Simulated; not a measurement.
Entries from a set of simulations; values are calculated unless marked as measured.

```xyz
3
Lattice="4.027 0.000 0.000 -2.013 3.487 0.000 0.000 0.000 28.700" Properties=species:S:1:pos:R:3 subject="From HSE06 to G0W0: Te2Pt (1T monolayer)" method="G0W0 on HSE06, plane waves, PAW; PAW set soft_1 (and 1 further level or step)" program="unnamed code" settings_of_one_run="cutoff 420 eV, 6×6×1 k-mesh, PAW set soft 1, empty bands 363, screening cutoff 54 eV, screening contour deformation, QP bands (v2, c2)" cost="2 runs, 9.3 min in all on 4 threads of Arm Neoverse V1, shared host (the runs of this entry)" notes="In doubt: masses and optical values from hybrid runs of this build are listed as unsure (in some of the runs), which bears on the screening that GW takes from such a start. Values taken over the cell’s volume include its vacuum. The structure was relaxed with PBE. Limits: coarse mesh for a sheet; no spin polarisation; d states lean on the start; no spin-orbit coupling. Two runs of this series at another level, not shown as steps, test spin-orbit coupling. PBE+SOC against PBE: 0.417 − 0.799 = −0.382 eV. Mesh, set of files and cutoff are the same, but the conduction bottom lies at another k point, so this need not be the shift of one pair of states. The runs have no spin polarisation, and the cell holds Pt; whether a magnetic state lies lower is not shown here." hse06_gap_over_mesh_and_listed_points="1.204 eV, from k = Γ to k = (0.200, 0.000, 0.000)" g0w0_hse06_gap_over_6_of_7_irreducible_mesh_points="1.863 eV, from k = Γ to k = (0.000, 0.167, 0.000)" gw_settings="6×6×1 mesh, 363 empty bands, screening to 54 eV, PAW set soft_1 files" known_limits="finite bands, screening cutoff and k mesh; no spin-orbit coupling in G0W0; no spin polarisation"
Pt    0.000    0.000   14.350
Te    0.000    2.325   15.737
Te    2.013    1.162   12.963
```

[Paths, hosts, dates, memory and timing lines, banners, echoed tables and standing remarks are left out of the program output.]

[Logs are printed without paths, hosts, clocks, repeated set-up lines and the standing remarks that a program may print on its own settings, such as how far it seeks lower states.]

[Runs of the session that timed out or met a known fault of the program may be left out.]

[Cells called generated may have been cut or substituted from an entry of the Crystallography Open Database or the Materials Project.]

[Hosts, paths, dates, database ids (printed as entryN), source tags and the programs' standing remarks are cut or masked in the printed files.]
